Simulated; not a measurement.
# Vibrations at V_B-H3 in BP (F-43m)

Aim: the vibrational modes that V_B-H3 brings to BP (F-43m) at charge 0. Model: a cell of 216 host atoms with 1 B taken out and 3 H put in, relaxed beforehand.

Calculated with an electronic-structure code; plane-wave PAW DFT, LDA; finite-displacement force constants among the atoms nearest to a defect, the others at rest.

### 1. The structure

The cell holds 218 atoms: 107 B, 108 P and 3 H. Cell: a = 13.471 Å, b = 13.471 Å, c = 13.471 Å, α = 90.0°, β = 90.0°, γ = 90.0°. It derives from BP (space group F-43m). Nearest the centre at fractional (0.500, 0.500, 0.667): H217 at 0.88 Å, H216 at 0.88 Å, H218 at 0.88 Å, P118 at 2.00 Å, P109 at 2.14 Å, P117 at 2.14 Å, P112 at 2.14 Å, B184 at 3.19 Å.

The cell's shortest repeat is 13.5 Å.

### 2. Vibrational modes, charge 0

Displacing only the atoms next to the defect is far cheaper than the whole cell and serves for modes that stay there; each atom costs up to six self-consistent solves.

The 7 atoms nearest to the defect's starting centre are displaced in turn, the others stay at rest.

File phon.q0/input.yaml:

```yaml
crystal:
  lattice:
    - [13.47094512, 0.0, 0.0]
    - [0.0, 0.0, -13.47094512]
    - [0.0, 13.47094512, 0.0]
  atoms:
    - { symbol: B, position: [-0.00012261612, 0.00017195689, 1.890342e-05] }
    - { symbol: B, position: [-0.00012245939, 0.16672058753, 0.1665695246] }
[... 37 atom lines left out ...]
    - { symbol: P, position: [0.24993941064, 0.58310876931, 0.58363090007] }
[... 6 atom lines left out ...]
    - { symbol: P, position: [0.24949491457, 0.41678605333, 0.7499572515] }
[... 40 atom lines left out ...]
    - { symbol: P, position: [0.58311784086, 0.2498233737, 0.58309701852] }
[... 3 atom lines left out ...]
    - { symbol: B, position: [0.49978842974, 0.16660171419, 0.66648158461] }
[... 1 atom line left out ...]
    - { symbol: P, position: [0.41640790868, 0.24982462918, 0.74981162803] }
[... 5 atom lines left out ...]
    - { symbol: B, position: [0.49978769086, 0.50025911813, 0.00013966278] }
[... 5 atom lines left out ...]
    - { symbol: B, position: [0.3324964885, 0.50015119672, 0.49919141823] }
    - { symbol: B, position: [0.4995961259, 0.33009953413, 0.49658626323] }
    - { symbol: B, position: [0.50003881596, 0.50001528745, 0.33300448366] }
    - { symbol: P, position: [0.40916780263, 0.40686748743, 0.57588248699] }
    - { symbol: P, position: [0.41694109962, 0.58311196094, 0.41663055279] }
    - { symbol: P, position: [0.58325888441, 0.41679150658, 0.41619279207] }
    - { symbol: P, position: [0.59317942631, 0.59091417796, 0.57584737726] }
    - { symbol: B, position: [0.32987226786, 0.33008612383, 0.66629096623] }
    - { symbol: B, position: [0.32986771704, 0.50045478509, 0.83666071446] }
    - { symbol: B, position: [0.49990016544, 0.33270857163, 0.83403220829] }
    - { symbol: P, position: [0.41640562907, 0.41692965994, 0.91691631862] }
    - { symbol: P, position: [0.40917320151, 0.59085962491, 0.75987848368] }
    - { symbol: P, position: [0.58586698546, 0.41418999967, 0.7525580105] }
    - { symbol: P, position: [0.58311906826, 0.58364568379, 0.91692149794] }
[... 10 atom lines left out ...]
    - { symbol: B, position: [0.49989407638, 0.66756912902, 0.49917080429] }
[... 1 atom line left out ...]
    - { symbol: P, position: [0.4169378928, 0.75010938171, 0.58362583322] }
[... 3 atom lines left out ...]
    - { symbol: B, position: [0.33250496933, 0.66753658229, 0.66658254257] }
[... 1 atom line left out ...]
    - { symbol: B, position: [0.49958856518, 0.67016123409, 0.83665866551] }
[... 3 atom lines left out ...]
    - { symbol: P, position: [0.58325913125, 0.75054626864, 0.74995616828] }
[... 34 atom lines left out ...]
    - { symbol: B, position: [0.66996154857, 0.50045993718, 0.49657774531] }
[... 2 atom lines left out ...]
    - { symbol: P, position: [0.75022588788, 0.41693811179, 0.58310007107] }
[... 3 atom lines left out ...]
    - { symbol: B, position: [0.66734958368, 0.33270568444, 0.66657742739] }
    - { symbol: B, position: [0.66735358119, 0.50016141505, 0.83404453425] }
[... 1 atom line left out ...]
    - { symbol: B, position: [0.8334583372, 0.50026366892, 0.66647860617] }
[... 1 atom line left out ...]
    - { symbol: P, position: [0.75022541713, 0.58363954859, 0.74980625985] }
[... 18 atom lines left out ...]
    - { symbol: B, position: [0.66996537963, 0.6701682596, 0.66629052401] }
[... 7 atom lines left out ...]
    - { symbol: H, position: [0.48041042557, 0.44103153529, 0.64714155304] }
    - { symbol: H, position: [0.55885989522, 0.51973495685, 0.6470232483] }
    - { symbol: H, position: [0.48047545987, 0.51957321269, 0.72583671239] }
  host:
    repeats: [3, 3, 3]
    atoms:
      - { symbol: B, position: [0.0, 0.0, 0.0] }
      - { symbol: B, position: [0.0, 0.5, 0.5] }
      # ... 6 more atoms of the perfect host
basis:
  ecutwfc: 420
  xc_grid: 2
hamiltonian:
  xc: lda
kpoints:
  mp_grid: { grid: [1, 1, 1] }
scf:
  occupations: { method: fermi_dirac, width: 0.01 }
  max_iter: 80
output: {}
checkpoint:
  read: "../q0.relax_smeared.run"
  write: "../phon.q0.run"
  compress: false
  write_wavefunctions: false
  write_every: 100000
phonons:
  supercell: [1, 1, 1]
  displaced_sites: [108, 111, 116, 117, 215, 216, 217]
```

Launch:

```
> dft run input.yaml --threads 4 --pin off --max-ram 14131MiB --backend cpu --events-out ev --progress --plain --runs-dir out
```

Numbers of over 12 decimals in the logs are rounded to 6 here.

What it wrote:

```text
[... repeated set-up lines and file paths are left out, and long positions are rounded to six places ...]
Engine: dft, aarch64-unknown-linux-gnu
Pseudopotentials: kind: paw
Pseudopotential: B, paw, valence charge 3, recommended cutoff 420 eV (normal), B.paw
Pseudopotential: P, paw, valence charge 5, recommended cutoff 420 eV (normal), P.paw
Pseudopotential: H, paw, valence charge 1, recommended cutoff 420 eV (normal), H.paw
Functional definition: SPW92
  exchange = slater_x
  correlation = pw_c
Crystal: 218 atoms, lattice volume = 2444.523 Å³
Basis set: ecut = 420 eV, 47833 PW (Γ), exchange–correlation on 192×192×192 points (8 copies of the dense FFT grid, shifted against one another)
Bands: 650, of which v1, the nominal top of the filled ones, is band 432 counted from 1 (431 counted from 0)
Symmetry: 1 space group operations
k-points: 1
Non-local potential: B, projectors of the file, l = 0: 2, l = 1: 2, l = 2: 1
Non-local potential: P, projectors of the file, l = 0: 2, l = 1: 2, l = 2: 2
Non-local potential: H, projectors of the file, l = 0: 2, l = 1: 1
PAW form: soft (Blöchl's): semilocal exchange-correlation on the pseudo side does not see the compensation charge
PAW frozen core: B, regenerated for the run's functional, and the local potential with it (the file was generated under x = pbe(κ = 0.804, μ = 0.219515), c = pbe(β = 0.066725))
PAW frozen core: P, regenerated for the run's functional, and the local potential with it (the file was generated under x = pbe(κ = 0.804, μ = 0.219515), c = pbe(β = 0.066725))
PAW one-centre angular grid: B, 110 points (default); XC on 64 Gauss nodes
PAW one-centre angular grid: P, 110 points (default); XC on 64 Gauss nodes
PAW one-centre angular grid: H, 110 points (default); XC on 64 Gauss nodes
Initial density: read from a saved state, or passed on in memory by an earlier SCF of this step, an earlier step, the calling program or the single point that the run made first
Initial wavefunctions: those read from a saved state, or passed on in memory by an earlier step or the calling program
Functional: x = slater, c = lda
iter 1 solved again at ethr=1.02e-12 eV; its pass at ethr=3.10e-3 eV (dr2=8.85e-9 eV) is discarded
SCF iter   1: F=—  HF=-94568.380229 eV  |F-HF|=—  |Δ(HF+E_count)|=         —  Δρ=4.50e-7  dr2=8.83e-9  ethr=1.02e-12  ⟨swp⟩=4.0  Hψ=1987  notcnv=0
preconditioner: auto → Resta (q_TF=auto, 2.294 Å⁻¹)  ε∞=5.1  [insulator: Δε(μ)=1.024 eV  Ē_g=10.846 eV  σ=0.010 eV  W_gap=1.00  n_scr=484 (ndim 8)  ℏωp=22.1 eV  f_vac=0.000  D(μ)=0.00/eV (n_scr^D=0)  ε∞_Penn≈5.1]
SCF iter   2: F=—  HF=-94568.380229 eV  |F-HF|=—  |Δ(HF+E_count)|=  7.13e-10  Δρ=2.63e-7  dr2=2.16e-9  ethr=1.02e-12  ⟨swp⟩=1.0  Hψ=650  notcnv=0
SCF iter   3: F=—  HF=-94568.380229 eV  |F-HF|=—  |Δ(HF+E_count)|=  1.46e-11  Δρ=8.35e-8  dr2=2.73e-10  ethr=1.00e-12  ⟨swp⟩=1.0  Hψ=650  notcnv=0
SCF iter   4: F=-94568.380229 eV  HF=-94568.380229 eV  |F-HF|=0.00e0  |Δ(HF+E_count)|=  1.46e-11  Δρ=8.93e-9  dr2=1.89e-12  ethr=1.00e-12  ⟨swp⟩=5.0  Hψ=1697  notcnv=0
SCF 1 converged in 4 iterations: F = -94568.380229 eV  dr2 = 1.89e-12
[...]
SCF 2 converged in 7 iterations: F = -94568.380160 eV  dr2 = 2.07e-12
[...]
SCF 3 converged in 3 iterations: F = -94568.380129 eV  dr2 = 1.46e-12
[...]
SCF 4 converged in 7 iterations: F = -94568.380158 eV  dr2 = 2.08e-12
[...]
SCF 5 converged in 3 iterations: F = -94568.380132 eV  dr2 = 1.49e-12
[...]
SCF 6 converged in 7 iterations: F = -94568.380164 eV  dr2 = 1.11e-12
[...]
SCF 7 converged in 3 iterations: F = -94568.380155 eV  dr2 = 2.56e-12
[...]
SCF 8 converged in 7 iterations: F = -94568.380162 eV  dr2 = 2.00e-12
[...]
SCF 9 converged in 3 iterations: F = -94568.380127 eV  dr2 = 1.45e-12
[...]
SCF 10 converged in 7 iterations: F = -94568.380168 eV  dr2 = 1.10e-12
[...]
SCF 11 converged in 3 iterations: F = -94568.380151 eV  dr2 = 2.59e-12
[...]
SCF 12 converged in 7 iterations: F = -94568.380160 eV  dr2 = 2.04e-12
[...]
SCF 13 converged in 3 iterations: F = -94568.380129 eV  dr2 = 1.48e-12
[...]
SCF 14 converged in 7 iterations: F = -94568.380194 eV  dr2 = 7.57e-13
[...]
SCF 39 converged in 3 iterations: F = -94568.380148 eV  dr2 = 2.52e-12
[...]
SCF 40 converged in 7 iterations: F = -94568.380156 eV  dr2 = 2.03e-12
[...]
SCF 41 converged in 3 iterations: F = -94568.380133 eV  dr2 = 1.46e-12
[...]
SCF 42 converged in 7 iterations: F = -94568.380165 eV  dr2 = 2.07e-12
[...]
SCF 43 converged in 3 iterations: F = -94568.380124 eV  dr2 = 1.50e-12
SCF converged after 4 iterations
Free energy (F): -94568.380229 eV
Harris-Foulkes:  -94568.380229 eV  (|F-HF|=0.00e0)
Internal energy: -94568.380229 eV  (E = F + TS)
E sigma→0 (E₀):  -94568.380229 eV
Fermi energy:    10.128411 eV
--- Per-component energies (eV) ---
  E_band       = 2498.639124
  E_kinetic    = 13373.054888
  E_local      = -7394.953883  (includes V_loc(G=0)·N_el)
  E_nonlocal   = 5081.193449
  E_hartree    = 1812.231878
  E_xc         = -10256.336668
  E_vxc        = -10940.443646  (∫ρ·V_xc dr)
  E_paw        = -66109.180200  (= ΣΔE_a)
  E_vpaw       = -1244.671845  (= ΣTr[D̂ρ^β])
  E_aug_tail   = -0.003601  (compensation charges beyond the density's cutoff)
  E_ewald      = -31091.964322
  E_core_change = 17.578230  (= ΣΔE_core)
  E_smearing   = -0.000000  (= −TS)
  E_closure    = -0.000000  (closes the sum)
  Σ components = -94568.380229   (vs F -94568.380229, Δ=0.00e0)
--- Forces (eV/Å), atoms counted from 1 ---
  atom   1  B     -0.00011543     0.00041804    -0.00016762
  atom   2  B     -0.00017562    -0.00006646    -0.00000891
  [... 106 atoms left out ...]
  atom 109  P      0.00631071     0.00521055     0.00169088
  [... 2 atoms left out ...]
  atom 112  P      0.00448282     0.00466200     0.00836140
  [... 2 atoms left out ...]
  atom 115  B     -0.00342378     0.00074624     0.00045880
  [... 1 atom left out ...]
  atom 117  P      0.00691524     0.00332451     0.00613606
  atom 118  P     -0.00858113    -0.00945369    -0.00948443
  [... 65 atoms left out ...]
  atom 184  B     -0.00163233    -0.00077574    -0.00125619
  atom 185  B     -0.00145896    -0.00158330    -0.00100585
  [... 30 atoms left out ...]
  atom 216  H     -0.00449883    -0.00499979     0.00170381
  atom 217  H      0.00197783    -0.00364486    -0.00350187
  atom 218  H     -0.00408656    -0.00013861    -0.00395559
  max |Σ_I F_I| component: 6.27e-7 eV/Å
--- Band table (eV) ---
  k-point 0: bands = ["-6.2142", "-5.5466", "-5.5464", "-5.5379", [... 642 left out ...] "15.9124", "15.9143", "15.9145", "15.9230"]
--- Phonons: 42 displaced members + reference (amplitude 0.0025 Å, Σ member SCF iterations 207) ---
  symmetry images taken by strict's conditions (phonons.symmetry_images: auto; settled by no image being taken that strict refuses)
  force constants formed among 7 of 218 sites (P 108, P 111, P 116, P 117, H 215, H 216, H 217); the other 211 at rest. The modes move the named sites alone.
  the frequencies, the zero-point energy and the sums are of the block with the acoustic sum rule laid on its rows. Row sums over every site: 1.4e-4 eV/Å² at the most
  transpose residual: 8.5e-5 eV/Å²
  largest component of a force at the reference: 9.5e-3 eV/Å on a named site, 6.7e-3 eV/Å on a site at rest
  frequencies among the named sites at Γ of the cell (cm⁻¹): 264.67 265.61 297.60 372.03 412.08 412.84 424.90 430.80 430.94 451.64 453.58 453.65 567.50 569.85 667.83 869.45 910.39 910.75 2075.09 2080.74 2340.74
  unstable modes among the named sites: 0
  frequencies as built, with no sum rule (cm⁻¹): 264.66 265.59 297.59 372.03 412.07 412.84 424.90 430.80 430.94 451.64 453.58 453.65 567.48 569.83 667.82 869.43 910.39 910.75 2075.09 2080.74 2340.73
  zero-point energy: 0.970963 eV/cell   skipped modes (ω ≤ 0): 0
  not written: the harmonic force-constant file, the file of eigenvectors (these modes' are written with the force constants), the density of states and the dispersion, which are of every site
```

The job ended after 27 min (4 threads of Arm Neoverse V2, shared host; peak memory 4 GiB).

Frequencies (cm⁻¹): 265, 266, 298, 372, 412, 413, 425, 431, 431, 452, 454, 454, 568, 570, 668, 869, 910, 911, 2075, 2081, 2341.

The highest modes, neighbours within 0.3 cm⁻¹ together, with the atoms that hold the largest share of the mass-weighted motion:

```tsv
mode (cm⁻¹)	modes	mostly on	share
2341	1	3 H atoms	0.98
2081	1	3 H atoms	0.97
2075	1	2 H atoms	0.95
911	1	2 H atoms	0.97
910	1	3 H atoms	0.98
869	1	3 H atoms	0.92
668	1	3 H atoms	0.92
570	1	2 H atoms	0.59
568	1	3 H atoms	0.60
454	2	3 P atoms	0.98
452	1	3 P atoms	0.95
```

Displacements in the mode at 2341 cm⁻¹, the longest set to 1:

```tsv
atom	x	y	z
H217	-0.51	0.61	0.61
H216	0.60	0.59	-0.50
H218	0.59	-0.50	0.59
P112	0.01	-0.02	-0.02
P109	-0.02	-0.02	0.01
P117	-0.02	0.01	-0.02
```

The same force constants with one atom's mass changed (harmonic; one of equivalent atoms and modes; a selection: the three modes with most weight on each atom were tried, and rows pass where the shift fits the atom's share).

```tsv
atom	mass (u)	new mass (u)	mode (cm⁻¹)	with the new mass (cm⁻¹)	old over new
H217	1.008	2.014	910	797	1.143
```

### 3. Outcome

- atoms displaced: 7
- highest modes: 2341, 2081, 2075, 911 cm⁻¹
- highest mode lies on: 3 H atoms, share 0.98

What this shows: The highest mode among the displaced atoms lies at 2341 cm⁻¹, with a share of 0.98 on 3 H atoms. More than 3 % above the host's highest zone-centre mode (835 cm⁻¹, from a linear-response run of the host's unit cell, which may be at another functional or a lower cutoff, so it is good to some per cent) lie 2341 cm⁻¹ (3 H atoms), 2081 cm⁻¹ (3 H atoms), 2075 cm⁻¹ (2 H atoms), 911 cm⁻¹ (2 H atoms), 910 cm⁻¹ (3 H atoms), 869 cm⁻¹ (3 H atoms). A mode above the host's spectrum can't spread into the crystal, and holding atoms can only lower the highest mode, so that one is local unless the host has higher modes off the zone centre. In the relaxed cell the nearest neighbours of H217 are P112 at 1.43 Å, H216 at 1.50 Å and H218 at 1.50 Å. The highest mode is shared by several hydrogen atoms, so no shift for one replaced atom is given for it. Limits: harmonic modes at zero temperature, the far atoms held, one cell of 218 atoms sampled at the zone centre, and LDA's own bond lengths, which move frequencies by a few per cent.

[Logs are printed without paths, hosts, clocks, repeated set-up lines and the standing remarks that a program may print on its own settings, such as how far it seeks lower states.]

[Hosts, paths, dates, database ids (printed as entryN), source tags and the programs' standing remarks are cut or masked in the printed files.]

[For some hosts the program warned that the k-mesh of the response run may be too coarse for force constants and the static dielectric constant; such warnings are not shown here.]
